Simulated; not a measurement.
Records of electronic-structure calculations.

**λ, α²F and ρ(T) of Au-Ti-Ti-Au stack of (111) layers**

The cell holds 4 atoms: 2 Au and 2 Ti. Its edges and angles: a = 2.917 Å, b = 2.917 Å, c = 38.118 Å, α = 90.0°, β = 90.0°, γ = 120.0°. Vacuum lies along c.

```xyz
4
Lattice="2.9173 0.0000 0.0000 -1.4586 2.5264 0.0000 0.0000 0.0000 38.1180" Properties=species:S:1:pos:R:3
Au    0.0000    0.0000    5.9250
Ti    0.0000    1.6843    8.0338
Ti    1.4586    0.8421   10.1252
Au    0.0000    0.0000   12.2340
```

```
method                                          : DFT LDA, scalar-relativistic, plane waves, PAW; PAW set soft_1
program                                         : unnamed code
settings of one run                             : cutoff 420 eV, 12×12×1 k-mesh, Methfessel-Paxton occupations, smearing width 0.2 eV, 18×18×1 scattering mesh, 3×3×1 q-mesh, PAW set soft 1
cost                                            : 9 runs, 49 min in all on 4 threads of Arm Neoverse V1, shared host (the runs of this entry)
notes                                           : In doubt: the program doubts the meshes or the phonons of the coupling sums (in some of the runs), which bears on λ, Tc and transport values. Values taken over the cell’s volume include its vacuum. The program’s warnings: eigensolver not converged and symmetry narrowed by fft grid. No spin–orbit coupling, which matters for Au. The structure is a hand-built model. By the run’s own test, which takes the component that moves most, the resistivity at 300 K moves by 5 % between its two finest scattering meshes, so it is not converged. In the run quoted no mode is imaginary at the wavevectors of the 3×3×1 mesh; wavevectors off that mesh are interpolated. Only scattering by harmonic phonons counts; impurities, grain boundaries and thermal expansion are left out. The structure was built by hand as an ordered model, and its stability against other phases was not tested.
run                                             : LDA, q 3×3×1, k 12×12×1, scattering 18×18×1
coupling constant λ                             : 0.537
log mean phonon energy ħω_log                   : 10.1 meV
states at the Fermi level                       : 1.35 states/eV/spin/cell
sheet resistance at 300 K                       : 451 Ω per square
change between its two finest scattering meshes : λ 14 %, resistivity at 300 K 5 %
time of that run                                : 18 min
```

On the last rung that gave a resistivity at the base settings (q 3×3×1, k 12×12×1, scattering 18×18×1), Au-Ti-Ti-Au stack of (111) layers has λ = 0.54 and a phonon-limited sheet resistance of 451 Ω per square at 300 K.

[Logs are printed without paths, hosts, clocks, repeated set-up lines and the standing remarks that a program may print on its own settings, such as how far it seeks lower states.]

[Hosts, paths, dates, database ids (printed as entryN), source tags and the programs' standing remarks are cut or masked in the printed files.]
